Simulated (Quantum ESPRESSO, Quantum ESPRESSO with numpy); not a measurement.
Entries from a set of simulations; values are calculated unless marked as measured.

```
! title: Carriers in Na3SBr (invented, antiperovskite type)
! method: DFT LDA, scalar-relativistic, plane waves, GBRV ultrasoft pseudopotentials
! program: Quantum ESPRESSO 7.5 and Quantum ESPRESSO with numpy post-processing
! settings of one run: cutoff 45 Ry, 4×4×4 k-mesh, fixed occupations, SCF threshold 1.00e-11 Ry
! cost: 6 runs, 4.6 min in all on 4 MPI ranks of Intel Xeon Platinum 8488C (Sapphire Rapids), shared host (the runs of this entry)
! notes: The structure was built from a prototype and need not be the compound’s stable phase. The valence top is 3-fold degenerate, so holes have several branches whose masses depend on direction. Spin–orbit coupling, left out here, would split a branch off, which lowers the hole density of states and the p-type Seebeck coefficient. Semilocal functionals usually give gaps that are too small, and light masses that are too light along with them. Spin–orbit coupling is left out, which can shift and split bands of the heavier elements. The structure was built on a prototype and is not known to exist; its stability against other structures was not tested. A zone-centre mode is imaginary: this structure is unstable and would distort.
! gap: 2.403 eV, direct
! valence-band maximum: Γ
! conduction-band minimum: Γ
! electron masses (mₑ): 0.292, 0.292, 0.292
! hole masses along [100], from the top branch down (mₑ): 2.91, 2.91, 0.426
! hole masses along [111], from the top branch down (mₑ): 3.43, 3.43, 0.407
! Seebeck coefficient at 300 K, n-type 1e19 cm⁻³ (x, y, z): -154, -154, -154 µV/K
! Seebeck coefficient at 300 K, p-type 1e19 cm⁻³ (x, y, z): 529, 529, 529 µV/K
CELL_PARAMETERS angstrom
5.10560 0.00000 0.00000
0.00000 5.10560 0.00000
0.00000 0.00000 5.10560
ATOMIC_POSITIONS crystal
Br 0.00000 0.00000 0.00000
S 0.50000 0.50000 0.50000
Na 0.50000 0.50000 0.00000
Na 0.50000 0.00000 0.50000
Na 0.00000 0.50000 0.50000
```

[Launcher and loader lines and one remark on files are left out of these logs.]

[Logs are printed without paths, hosts, clocks, repeated set-up lines and the standing remarks that a program may print on its own settings, such as how far it seeks lower states.]

[Hosts, paths, dates, database ids (printed as entryN), source tags and the programs' standing remarks are cut or masked in the printed files.]
